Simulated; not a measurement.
# Cl on Ni(100): change of the work function

Aim: the work function of Ni(100) at several coverages of Cl (hollow site), and the dipole that each adsorbate carries.

Main program and level: unnamed code; plane-wave DFT, PBE, built-in PAW.

This is a report of a sequence of runs, with most program output left out.

### Step 1. Starting point

The cell holds 4 atoms: 4 Ni. Its edges and angles: a = 2.489 Å, b = 2.489 Å, c = 23.280 Å, α = 90.0°, β = 90.0°, γ = 90.0°. Vacuum lies along c.

### Step 2. The clean slab

The bare slab comes first, as the zero from which every change is counted. The two lowest layers are held at bulk places and the upper ones relax. The dipole correction removes the false field that a one-sided slab makes across the periodic vacuum, so each face gets a flat vacuum level of its own.

Input file input.yaml:

```yaml
crystal:
  lattice:
    - [2.4890158698, 0.0, 0.0]
    - [0.0, 2.4890158698, 0.0]
    - [0.0, 0.0, 23.28]
  atoms:
    - { symbol: Ni, position: [0.5, 0.5, 0.3865979381], spin: 0.7 }
    - { symbol: Ni, position: [0.0, 0.0, 0.4621993127], spin: 0.7 }
    - { symbol: Ni, position: [0.5, 0.5, 0.5378006873], spin: 0.7 }
    - { symbol: Ni, position: [0.0, 0.0, 0.6134020619], spin: 0.7 }
magnetization:
  spin_polarized: true
kpoints:
  mp_grid: { grid: [12, 12, 1] }
hamiltonian:
  xc: pbe
scf:
  occupations: { method: fermi_dirac, width: 0.1 }
  convergence: { dr2_threshold: 1.0e-08 }
efield:
  axis: 3
  dipole_correction: true
  ramp_position: 0.97
  ramp_width: 0.06
relax:
  f_tol: 0.02
  max_steps: 60
  constraints: [{ sites: [0, 1] }]
output:
  write_potential: true
  write_density: true
  volumetric_format: npy
```

Launch:

```console
dft run input.yaml --threads 4 --pin off --max-ram 16384MiB --backend cpu --events-out ev --progress --plain --runs-dir out
```

Elapsed: 45 s, on 4 threads of Arm Neoverse V1, shared host; peak memory 0.6 GiB.

Relaxation path:

| step | energy less that of the first step (eV) | largest force component (eV/Å) |
| --- | --- | --- |
| 1 | 0.0000 | 0.3940 |
| 2 | -0.0065 | 0.2673 |
| 3 | -0.0113 | 0.0164 |

Forces are held to the 8 operations that the run works with; a distortion that breaks them can't arise in this run.

The atoms that moved most (Å):

| atom | dx | dy | dz | length |
| --- | --- | --- | --- | --- |
| Ni4 | 0.000 | 0.000 | -0.044 | 0.044 |
| Ni3 | 0.000 | 0.000 | 0.022 | 0.022 |

Numbers from this step:

```
energy at zero smearing   : -23357.1315 eV
total moment              : 2.748 μB
site moments              : 0.7629, 0.6930, 0.6964, 0.7580 μB
work function, upper face : 4.883 eV
dipole along the normal   : 5.64e-6 e·Å
```

Running mean over 1.76 Å of the planar mean; the ramp of the sawtooth is left out. Electron's electrostatic potential energy less the Fermi level against z:

| z (Å) | electron's electrostatic potential energy less the Fermi level (eV) |
| --- | --- |
| 3.0 | 4.88 |
| 3.5 | 4.88 |
| 4.0 | 4.88 |
| 4.5 | 4.88 |
| 5.0 | 4.88 |
| 5.5 | 4.87 |
| 6.0 | 4.84 |
| 6.5 | 4.74 |
| 7.0 | 4.38 |
| 7.5 | 2.92 |
| 8.0 | -1.70 |
| 8.5 | -7.37 |
| 9.0 | -9.86 |
| 9.5 | -10.2 |
| 10.0 | -10.3 |
| 10.5 | -10.3 |
| 11.0 | -10.3 |
| 11.5 | -10.1 |
| 12.0 | -10.2 |
| 12.5 | -10.4 |
| 13.0 | -10.9 |
| 13.5 | -11.0 |
| 14.0 | -10.5 |
| 14.5 | -9.08 |
| 15.0 | -4.60 |
| 15.5 | 1.15 |
| 16.0 | 3.97 |
| 16.5 | 4.63 |
| 17.0 | 4.81 |
| 17.5 | 4.86 |
| 18.0 | 4.88 |
| 18.5 | 4.88 |
| 19.0 | 4.88 |
| 19.5 | 4.88 |
| 20.0 | 4.88 |

Site moment by atom:

| atom | site moment (μB) |
| --- | --- |
| Ni1 | 0.763 |
| Ni2 | 0.693 |
| Ni3 | 0.696 |
| Ni4 | 0.758 |

The relaxation took 3 steps and lowered the energy by 0.011 eV; the largest force on the free atoms ends at 0.016 eV/Å.

The work function of the upper face is 4.88 eV.

### Step 3. The covered slab, k-mesh 4×4×1, coverage 0.111 ML

System of this step: Cl/Ni(100). The cell holds 37 atoms: 36 Ni and 1 Cl. Its edges and angles: a = 7.467 Å, b = 7.467 Å, c = 24.759 Å, α = 90.0°, β = 90.0°, γ = 90.0°. Vacuum lies along c.

The clean slab as it ended is repeated in the plane and the adsorbate is set on one face; the cell's size fixes the coverage, and the k-mesh shrinks with it to keep the sampling density about even. Adsorbate and upper layers relax, since the dipole depends on the height.

Input file input.yaml:

```yaml
crystal:
  lattice:
    - [7.4670476094, 0.0, 0.0]
    - [0.0, 7.4670476094, 0.0]
    - [0.0, 0.0, 24.7591218003]
  atoms:
    - { symbol: Ni, position: [0.1666666667, 0.1666666667, 0.3635023921], spin: 0.76 }
    - { symbol: Ni, position: [0.0, 0.0, 0.4345873043], spin: 0.69 }
    - { symbol: Ni, position: [0.1666666667, 0.1666666667, 0.5065667946], spin: 0.7 }
    - { symbol: Ni, position: [0.0, 0.0, 0.574964723], spin: 0.76 }
    - { symbol: Ni, position: [0.1666666667, 0.5, 0.3635023921], spin: 0.76 }
    - { symbol: Ni, position: [0.0, 0.3333333333, 0.4345873043], spin: 0.69 }
    - { symbol: Ni, position: [0.1666666667, 0.5, 0.5065667946], spin: 0.7 }
    - { symbol: Ni, position: [0.0, 0.3333333333, 0.574964723], spin: 0.76 }
[... 25 atom lines left out ...]
    - { symbol: Ni, position: [0.6666666667, 0.6666666667, 0.4345873043], spin: 0.69 }
    - { symbol: Ni, position: [0.8333333333, 0.8333333333, 0.5065667946], spin: 0.7 }
    - { symbol: Ni, position: [0.6666666667, 0.6666666667, 0.574964723], spin: 0.76 }
    - { symbol: Cl, position: [0.1666666667, 0.1666666667, 0.6364976079] }
magnetization:
  spin_polarized: true
kpoints:
  mp_grid: { grid: [4, 4, 1] }
hamiltonian:
  xc: pbe
scf:
  occupations: { method: fermi_dirac, width: 0.1 }
  convergence: { dr2_threshold: 1.0e-08 }
efield:
  axis: 3
  dipole_correction: true
  ramp_position: 0.97
  ramp_width: 0.06
relax:
  f_tol: 0.02
  max_steps: 60
  constraints:
    - { sites: [0, 1, 4, 5, 8, 9, 12, 13, 16, 17, 20, 21, 24, 25, 28, 29, 32, 33] }
output:
  write_potential: true
  write_density: true
  volumetric_format: npy
```

It took 36 min on 4 threads; peak memory 11 GiB.

Relaxation path:

| step | energy less that of the first step (eV) | largest force component (eV/Å) |
| --- | --- | --- |
| 1 | 0.0000 | 0.6673 |
| 2 | -0.0385 | 0.4274 |
| 3 | -0.0738 | 0.0218 |
| 4 | -0.0742 | 0.0054 |

The run keeps the 8 symmetry operations that it works with, so distortions that break them were not tested.

The atoms that moved most (Å):

| atom | dx | dy | dz | length |
| --- | --- | --- | --- | --- |
| Ni4 | -0.027 | -0.027 | 0.047 | 0.060 |
| Ni8 | -0.027 | 0.027 | 0.047 | 0.060 |
| Ni16 | 0.027 | -0.027 | 0.047 | 0.060 |
| Ni20 | 0.027 | 0.027 | 0.047 | 0.060 |
| Cl37 | 0.000 | 0.000 | 0.058 | 0.058 |
| Ni3 | 0.000 | 0.000 | -0.024 | 0.024 |
| Ni19 | -0.009 | -0.009 | 0.006 | 0.014 |
| Ni31 | 0.009 | -0.009 | 0.006 | 0.014 |

Final coordinates:

```
Ni Cl
1.0
     7.46705    0.00000    0.00000
     0.00000    7.46705    0.00000
     0.00000    0.00000   24.75912
Ni Cl
36 1
Direct
  0.16667 0.16667 0.36350
  0.00000 0.00000 0.43459
  0.16667 0.16667 0.50559
  0.99639 0.99639 0.57685
  0.16667 0.50000 0.36350
  0.00000 0.33333 0.43459
  0.16667 0.49918 0.50622
  0.99639 0.33694 0.57685
  0.16667 0.83333 0.36350
  0.00000 0.66667 0.43459
  0.16667 0.83415 0.50622
  0.00063 0.66667 0.57454
  0.50000 0.16667 0.36350
  0.33333 0.00000 0.43459
  0.49918 0.16667 0.50622
  0.33694 0.99639 0.57685
  0.50000 0.50000 0.36350
  0.33333 0.33333 0.43459
  0.49886 0.49886 0.50683
  0.33694 0.33694 0.57685
  0.50000 0.83333 0.36350
  0.33333 0.66667 0.43459
  0.49886 0.83447 0.50683
  0.33270 0.66667 0.57454
  0.83333 0.16667 0.36350
  0.66667 0.00000 0.43459
  0.83415 0.16667 0.50622
  0.66667 0.00063 0.57454
  0.83333 0.50000 0.36350
  0.66667 0.33333 0.43459
  0.83447 0.49886 0.50683
  0.66667 0.33270 0.57454
  0.83333 0.83333 0.36350
  0.66667 0.66667 0.43459
  0.83447 0.83447 0.50683
  0.66667 0.66667 0.57487
  0.16667 0.16667 0.63886
```

Numbers from this step:

| Quantity | Value |
| --- | --- |
| energy at zero smearing | -211295.9349 eV |
| total moment | 24.52 μB |
| work function, upper face | 4.801 eV |
| work function, lower face | 4.891 eV |
| dipole along the normal | 0.02784 e·Å |
| step between the vacuum levels | -0.09035 eV |

Running mean over 1.76 Å of the planar mean; the ramp of the sawtooth is left out. The electron's electrostatic potential energy less the Fermi level by z:

| z (Å) | electron's electrostatic potential energy less the Fermi level (eV) |
| --- | --- |
| 3.5 | 4.89 |
| 4.0 | 4.89 |
| 4.5 | 4.89 |
| 5.0 | 4.89 |
| 5.5 | 4.88 |
| 6.0 | 4.85 |
| 6.5 | 4.75 |
| 7.0 | 4.39 |
| 7.5 | 2.93 |
| 8.0 | -1.70 |
| 8.5 | -7.39 |
| 9.0 | -9.86 |
| 9.5 | -10.2 |
| 10.0 | -10.3 |
| 10.5 | -10.3 |
| 11.0 | -10.3 |
| 11.5 | -10.2 |
| 12.0 | -10.2 |
| 12.5 | -10.4 |
| 13.0 | -10.7 |
| 13.5 | -10.8 |
| 14.0 | -10.5 |
| 14.5 | -9.47 |
| 15.0 | -5.67 |
| 15.5 | -0.364 |
| 16.0 | 2.48 |
| 16.5 | 3.55 |
| 17.0 | 4.31 |
| 17.5 | 4.70 |
| 18.0 | 4.78 |
| 18.5 | 4.80 |
| 19.0 | 4.80 |
| 19.5 | 4.80 |
| 20.0 | 4.80 |
| 20.5 | 4.80 |
| 21.0 | 4.80 |
| 21.5 | 4.80 |

Site moment by element, in μB:

| element | atoms | mean | spread (r.m.s.) | least | largest |
| --- | --- | --- | --- | --- | --- |
| Ni | 36 | 0.719 | 0.039 | 0.637 | 0.768 |
| Cl | 1 | 0.059 | 0.000 | 0.059 | 0.059 |

The atoms farthest from the mean of their element:

| atom | x, y, z (Å) | site moment (μB) |
| --- | --- | --- |
| Ni34 | 4.98, 4.98, 10.76 | 0.637 |
| Ni33 | 6.22, 6.22, 9.00 | 0.768 |
| Ni29 | 6.22, 3.73, 9.00 | 0.768 |
| Ni17 | 3.73, 3.73, 9.00 | 0.768 |
| Ni21 | 3.73, 6.22, 9.00 | 0.768 |
| Ni20 | 2.52, 2.52, 14.28 | 0.672 |
| Ni8 | -0.03, 2.52, 14.28 | 0.672 |
| Ni16 | 2.52, -0.03, 14.28 | 0.672 |

The relaxation took 4 steps and lowered the energy by 0.074 eV; the largest force on the free atoms ends at 0.0054 eV/Å.

The covered face has 4.80 eV, -0.08 eV against the clean one; the bare back face has moved by +0.01 eV, a measure of how thin the slab is.

### Step 4. Adsorbate added, k-mesh 6×6×1, coverage 0.25 ML

System of this step: Cl/Ni(100). The cell holds 17 atoms: 16 Ni and 1 Cl. Cell: a = 4.978 Å, b = 4.978 Å, c = 24.759 Å, α = 90.0°, β = 90.0°, γ = 90.0°. Vacuum lies along c.

Another coverage, to see how the dipoles act on each other as their distance changes.

Input file input.yaml:

```yaml
crystal:
  lattice:
    - [4.9780317396, 0.0, 0.0]
    - [0.0, 4.9780317396, 0.0]
    - [0.0, 0.0, 24.7591218003]
  atoms:
    - { symbol: Ni, position: [0.25, 0.25, 0.3635023921], spin: 0.76 }
    - { symbol: Ni, position: [0.0, 0.0, 0.4345873043], spin: 0.69 }
    - { symbol: Ni, position: [0.25, 0.25, 0.5065667946], spin: 0.7 }
    - { symbol: Ni, position: [0.0, 0.0, 0.574964723], spin: 0.76 }
    - { symbol: Ni, position: [0.25, 0.75, 0.3635023921], spin: 0.76 }
    - { symbol: Ni, position: [0.0, 0.5, 0.4345873043], spin: 0.69 }
    - { symbol: Ni, position: [0.25, 0.75, 0.5065667946], spin: 0.7 }
    - { symbol: Ni, position: [0.0, 0.5, 0.574964723], spin: 0.76 }
    - { symbol: Ni, position: [0.75, 0.25, 0.3635023921], spin: 0.76 }
    - { symbol: Ni, position: [0.5, 0.0, 0.4345873043], spin: 0.69 }
    - { symbol: Ni, position: [0.75, 0.25, 0.5065667946], spin: 0.7 }
    - { symbol: Ni, position: [0.5, 0.0, 0.574964723], spin: 0.76 }
    - { symbol: Ni, position: [0.75, 0.75, 0.3635023921], spin: 0.76 }
    - { symbol: Ni, position: [0.5, 0.5, 0.4345873043], spin: 0.69 }
    - { symbol: Ni, position: [0.75, 0.75, 0.5065667946], spin: 0.7 }
    - { symbol: Ni, position: [0.5, 0.5, 0.574964723], spin: 0.76 }
    - { symbol: Cl, position: [0.25, 0.25, 0.6364976079] }
magnetization:
  spin_polarized: true
kpoints:
  mp_grid: { grid: [6, 6, 1] }
hamiltonian:
  xc: pbe
scf:
  occupations: { method: fermi_dirac, width: 0.1 }
  convergence: { dr2_threshold: 1.0e-08 }
efield:
  axis: 3
  dipole_correction: true
  ramp_position: 0.97
  ramp_width: 0.06
relax:
  f_tol: 0.02
  max_steps: 60
  constraints: [{ sites: [0, 1, 4, 5, 8, 9, 12, 13] }]
output:
  dos: { projected: true, e_range: [-8, 4] }
  write_potential: true
  write_density: true
  volumetric_format: npy
  elf: true
```

The job ended after 6.5 min (4 threads; peak memory 3.7 GiB).

Step by step:

| step | energy less that of the first step (eV) | largest force component (eV/Å) |
| --- | --- | --- |
| 1 | 0.0000 | 0.6933 |
| 2 | -0.0278 | 0.4451 |
| 3 | -0.0499 | 0.0154 |

The run keeps the 8 symmetry operations that it works with, so distortions that break them were not tested.

The atoms that moved most (Å):

| atom | dx | dy | dz | length |
| --- | --- | --- | --- | --- |
| Cl17 | 0.000 | 0.000 | 0.051 | 0.051 |
| Ni3 | 0.000 | 0.000 | -0.045 | 0.045 |
| Ni15 | 0.000 | 0.000 | 0.040 | 0.040 |
| Ni4 | -0.010 | -0.010 | 0.025 | 0.029 |
| Ni12 | 0.010 | -0.010 | 0.025 | 0.029 |
| Ni8 | -0.010 | 0.010 | 0.025 | 0.029 |
| Ni16 | 0.010 | 0.010 | 0.025 | 0.029 |
| Ni11 | 0.000 | 0.000 | -0.014 | 0.014 |

Final coordinates:

```
Ni Cl
1.0
     4.97803    0.00000    0.00000
     0.00000    4.97803    0.00000
     0.00000    0.00000   24.75912
Ni Cl
16 1
Cartesian
  1.2445 1.2445 9.0000
  0.0000 0.0000 10.7600
  1.2445 1.2445 12.4970
  -0.0099 -0.0099 14.2605
  1.2445 3.7335 9.0000
  0.0000 2.4890 10.7600
  1.2445 3.7335 12.5278
  -0.0099 2.4989 14.2605
  3.7335 1.2445 9.0000
  2.4890 0.0000 10.7600
  3.7335 1.2445 12.5278
  2.4989 -0.0099 14.2605
  3.7335 3.7335 9.0000
  2.4890 2.4890 10.7600
  3.7335 3.7335 12.5820
  2.4989 2.4989 14.2605
  1.2445 1.2445 15.8103
```

Numbers from this step:

```
energy at zero smearing        : -94510.2850 eV
total moment                   : 10.76 μB
work function, upper face      : 4.702 eV
work function, lower face      : 4.896 eV
dipole along the normal        : 0.02650 e·Å
step between the vacuum levels : -0.1935 eV
```

The density of states has structure finer than the step of the table below, so its rows give means over 0.25 eV, whole bins alone (the curve runs from -8 to 1.98 eV). Peaks (eV: height): total -2.230: 65.5, -1.650: 57.9, -1.530: 65.5, -1.380: 60.5, -1.080: 57.6, -0.870: 64.8, -0.630: 71.1; up -2.320: 33.7, -2.230: 51.7, -1.650: 38.9, -1.380: 30.4, -1.140: 39.9, -0.870: 35.1, -0.630: 49.5; down -2.440: 31.2, -1.530: 43.9, -1.380: 30.1, -0.930: 34.5, -0.060: 34.2, 0.180: 30.4, 0.270: 32.2.

Density of states against energy, zero at the Fermi level; means over each step; values in states/eV a cell:

| energy (eV) | total | up | down |
| --- | --- | --- | --- |
| -7.75 | 1.14 | 0.577 | 0.566 |
| -7.50 | 1.15 | 0.579 | 0.571 |
| -7.25 | 1.26 | 0.634 | 0.623 |
| -7.00 | 1.89 | 0.976 | 0.911 |
| -6.75 | 3.58 | 1.85 | 1.73 |
| -6.50 | 3.58 | 1.80 | 1.78 |
| -6.25 | 4.18 | 2.38 | 1.80 |
| -6.00 | 6.80 | 3.66 | 3.14 |
| -5.75 | 9.08 | 5.00 | 4.08 |
| -5.50 | 4.78 | 1.45 | 3.33 |
| -5.25 | 4.43 | 2.38 | 2.05 |
| -5.00 | 5.26 | 2.89 | 2.37 |
| -4.75 | 5.08 | 2.99 | 2.09 |
| -4.50 | 8.71 | 5.91 | 2.79 |
| -4.25 | 11.6 | 7.38 | 4.19 |
| -4.00 | 16.7 | 10.5 | 6.18 |
| -3.75 | 23.5 | 17.0 | 6.51 |
| -3.50 | 21.8 | 14.4 | 7.42 |
| -3.25 | 30.3 | 13.2 | 17.1 |
| -3.00 | 28.0 | 14.8 | 13.1 |
| -2.75 | 25.5 | 15.2 | 10.3 |
| -2.50 | 32.7 | 17.7 | 15.0 |
| -2.25 | 42.9 | 28.8 | 14.2 |
| -2.00 | 33.6 | 18.1 | 15.5 |
| -1.75 | 41.4 | 22.9 | 18.6 |
| -1.50 | 47.2 | 21.7 | 25.4 |
| -1.25 | 44.7 | 27.2 | 17.5 |
| -1.00 | 51.8 | 27.2 | 24.5 |
| -0.75 | 56.1 | 32.7 | 23.4 |
| -0.50 | 41.1 | 18.1 | 22.9 |
| -0.25 | 28.0 | 3.47 | 24.5 |
| 0.00 | 28.5 | 3.68 | 24.8 |
| 0.25 | 26.6 | 2.30 | 24.3 |
| 0.50 | 8.41 | 2.36 | 6.05 |
| 0.75 | 6.48 | 2.82 | 3.66 |
| 1.00 | 5.68 | 2.84 | 2.84 |
| 1.25 | 6.74 | 3.11 | 3.63 |
| 1.50 | 5.17 | 2.43 | 2.74 |
| 1.75 | 5.71 | 2.56 | 3.15 |

Projected DOS per atom over height of the atomic layer and energy from the Fermi level. Layers: Ni4 Ni4 Ni4 Ni4 Cl from below.

Ten even steps from '0' (0.02 states/eV) to '9' (4.09 states/eV), each cell a mean:
```
00000
00000
00000
22220
53340
75570
96680
76670
64450
56650
34430
24530
24421
12210
01100
00001
00006
00009
00003
00001
00000
00000
```
Columns: height of the atomic layer (Å) from 9 to 15.8 (not evenly spaced); rows upwards: energy from the Fermi level (eV) from -7.96 to 1.95.

Projected DOS per atom, spin up over height of the atomic layer and energy from the Fermi level. Layers: Ni4 Ni4 Ni4 Ni4 Cl from below.

Values in states/eV, 22 rows by 5 columns, each cell a mean:
```
0.10 0.12 0.09 0.10 0.05
0.12 0.16 0.11 0.12 0.06
0.14 0.12 0.14 0.15 0.08
0.13 0.12 0.11 0.14 0.07
0.20 0.18 0.19 0.19 0.10
1.15 1.16 1.18 1.25 0.24
2.32 1.60 1.45 1.97 0.16
1.73 1.29 1.18 1.69 0.11
1.75 0.84 0.84 1.43 0.08
1.43 1.57 1.67 1.45 0.09
0.98 1.07 1.01 0.92 0.09
0.63 0.80 0.86 0.72 0.15
0.67 1.26 1.36 0.68 0.26
0.30 0.69 0.69 0.33 0.14
0.19 0.42 0.40 0.15 0.16
0.11 0.17 0.22 0.08 0.36
0.08 0.11 0.13 0.08 0.98
0.04 0.10 0.08 0.22 2.07
0.04 0.08 0.07 0.12 0.74
0.04 0.08 0.07 0.08 0.32
0.01 0.05 0.06 0.02 0.06
0.01 0.05 0.06 0.02 0.03
```
Columns: height of the atomic layer (Å) from 9 to 15.8 (not evenly spaced); rows upwards: energy from the Fermi level (eV) from -7.96 to 1.95.

Projected DOS per atom, spin down over height of the atomic layer and energy from the Fermi level. Layers: Ni4 Ni4 Ni4 Ni4 Cl from below.

Ten even steps from '_' (0.01 states/eV) to '@' (1.98 states/eV), each cell a mean:
```
__________
__________
__________
======--__
@@**####__
%%**++%%__
%%++++%%__
##++**##__
==++++++__
==++====__
::------__
::++**--..
..::::..__
__::::____
__________
________::
________%%
________%%
________::
________..
__________
__________
```
Columns: height of the atomic layer (Å) from 9 to 15.8 (not evenly spaced); rows upwards: energy from the Fermi level (eV) from -7.96 to 1.95.

Site moment by atom:

| atom | site moment (μB) |
| --- | --- |
| Ni1 | 0.773 |
| Ni2 | 0.693 |
| Ni3 | 0.720 |
| Ni4 | 0.677 |
| Ni5 | 0.752 |
| Ni6 | 0.693 |
| Ni7 | 0.746 |
| Ni8 | 0.677 |
| Ni9 | 0.752 |
| Ni10 | 0.693 |
| Ni11 | 0.746 |
| Ni12 | 0.677 |
| Ni13 | 0.771 |
| Ni14 | 0.693 |
| Ni15 | 0.598 |
| Ni16 | 0.677 |
| Cl17 | 0.059 |

Spin density in the ca plane at fractional y = 0.250, with atoms of Ni and Cl within 0.2 Å of it.

Ten even steps from '0' (0.0 e/Å³) to '9' (2.2 e/Å³), each cell a mean:
```
00000000000000000000000000000000000000000000
00000100000000010000000000000000000000000000
00001750000000383000000000000000000000000000
00001740000000273000000000000000000000000000
00000100000000010000000000000000000000000000
00000000000000000000000000000000000000000000
00000000000000000000000000000000000000000000
00000000000000000000000000000000000000000000
00000320000000131000000000000000000000000000
00001960000000493000000000000000000000000000
00000320000000131000000000000000000000000000
00000000000000000000000000000000000000000000
00000000000000000000000000000000000000000000
```
Columns run along c (16.0 Å, from fractional 0.28 to 0.93 of the cell), rows up along a (5.0 Å). Atoms in or near the plane, at fractional coordinates: Ni at (0.36, 0.25), Ni at (0.50, 0.25), Ni at (0.36, 0.75), Ni at (0.51, 0.75), Cl at (0.64, 0.25).

ELF in the ca plane at fractional y = 0.250, with atoms of Ni and Cl within 0.2 Å of it. It is the smooth field of the valence electrons, not physical close to the nuclei.

Ten even steps from '0' (0.00) to '9' (0.90), each cell a mean:
```
01222222322232222232221122210000000000000000
01112332222222232223221100000000000000000000
01123653222222464223322100000000000000000000
01123653222222464223322100000000000000000000
01112332222222232223221100000000000000000000
01222222322232222232221222210000000000000000
01222223322233222332223577642100000000000000
01112222222232222222226899975200000000000000
01113442222222343222148879996310000000000000
01124653222222574221158647997410000000000000
01113442222222343222148879996310000000000000
01112222222232222222226999975200000000000000
01222223322233222332223577642100000000000000
```
Columns run along c (16.0 Å, from fractional 0.28 to 0.93 of the cell), rows up along a (5.0 Å). Atoms in or near the plane, at fractional coordinates: Ni at (0.36, 0.25), Ni at (0.50, 0.25), Ni at (0.36, 0.75), Ni at (0.51, 0.75), Cl at (0.64, 0.25).

Valence density in the ca plane at fractional y = 0.250, with atoms of Ni and Cl within 0.2 Å of it. It is the smooth field of the valence electrons, not physical close to the nuclei.

Ten steps, logarithmic in the rise over the least value, from '0' (0 e/Å³) to '9' (44 e/Å³), each cell a mean:
```
00001111111111111111100000000000000000000000
00013542100011454110000000000000000000000000
00026984100013797310000000000000000000000000
00026984100013797310000000000000000000000000
00013552100011454110000000000000000000000000
00001111111111111111100000000000000000000000
00000111111111111111111111000000000000000000
00002331101111232110011222100000000000000000
00015773100013686210012333210000000000000000
00026995100014897310012312310000000000000000
00015773100013676210012333210000000000000000
00001321101111232110011222100000000000000000
00000111111111111111100110000000000000000000
```
Columns run along c (16.0 Å, from fractional 0.28 to 0.93 of the cell), rows up along a (5.0 Å). Atoms in or near the plane, at fractional coordinates: Ni at (0.36, 0.25), Ni at (0.50, 0.25), Ni at (0.36, 0.75), Ni at (0.51, 0.75), Cl at (0.64, 0.25).

The relaxation took 3 steps and lowered the energy by 0.050 eV; the largest force on the free atoms ends at 0.015 eV/Å.

By hand: a sheet of dipoles makes a step −p/(ε₀A) in the electron's potential. With e/ε₀ = 180.95 V·Å, p = 0.02650 e·Å and A = 24.78 Å², that is −180.95 × (0.02650) / 24.78 = -0.194 eV, and the two vacuum levels of the run differ by -0.194 eV.

The covered face has 4.70 eV, -0.18 eV against the clean one; the bare back face has moved by +0.01 eV, a measure of how thin the slab is.

(Part 1 of 2 ends here.)

[Logs are printed without paths, hosts, clocks, repeated set-up lines and the standing remarks that a program may print on its own settings, such as how far it seeks lower states.]

[Hosts, paths, dates, database ids (printed as entryN), source tags and the programs' standing remarks are cut or masked in the printed files.]

[Maps of the electrostatic potential energy from the program leave out the sawtooth potential of an applied field or a dipole correction, so their vacuum need not be flat; planar profiles and work functions include it.]

[The density of states shown here was stored with 400 of the rows of the run's finer table, so its peaks can read low, often by over a quarter, or be missed, and its means over a window can be off by a tenth or more.]
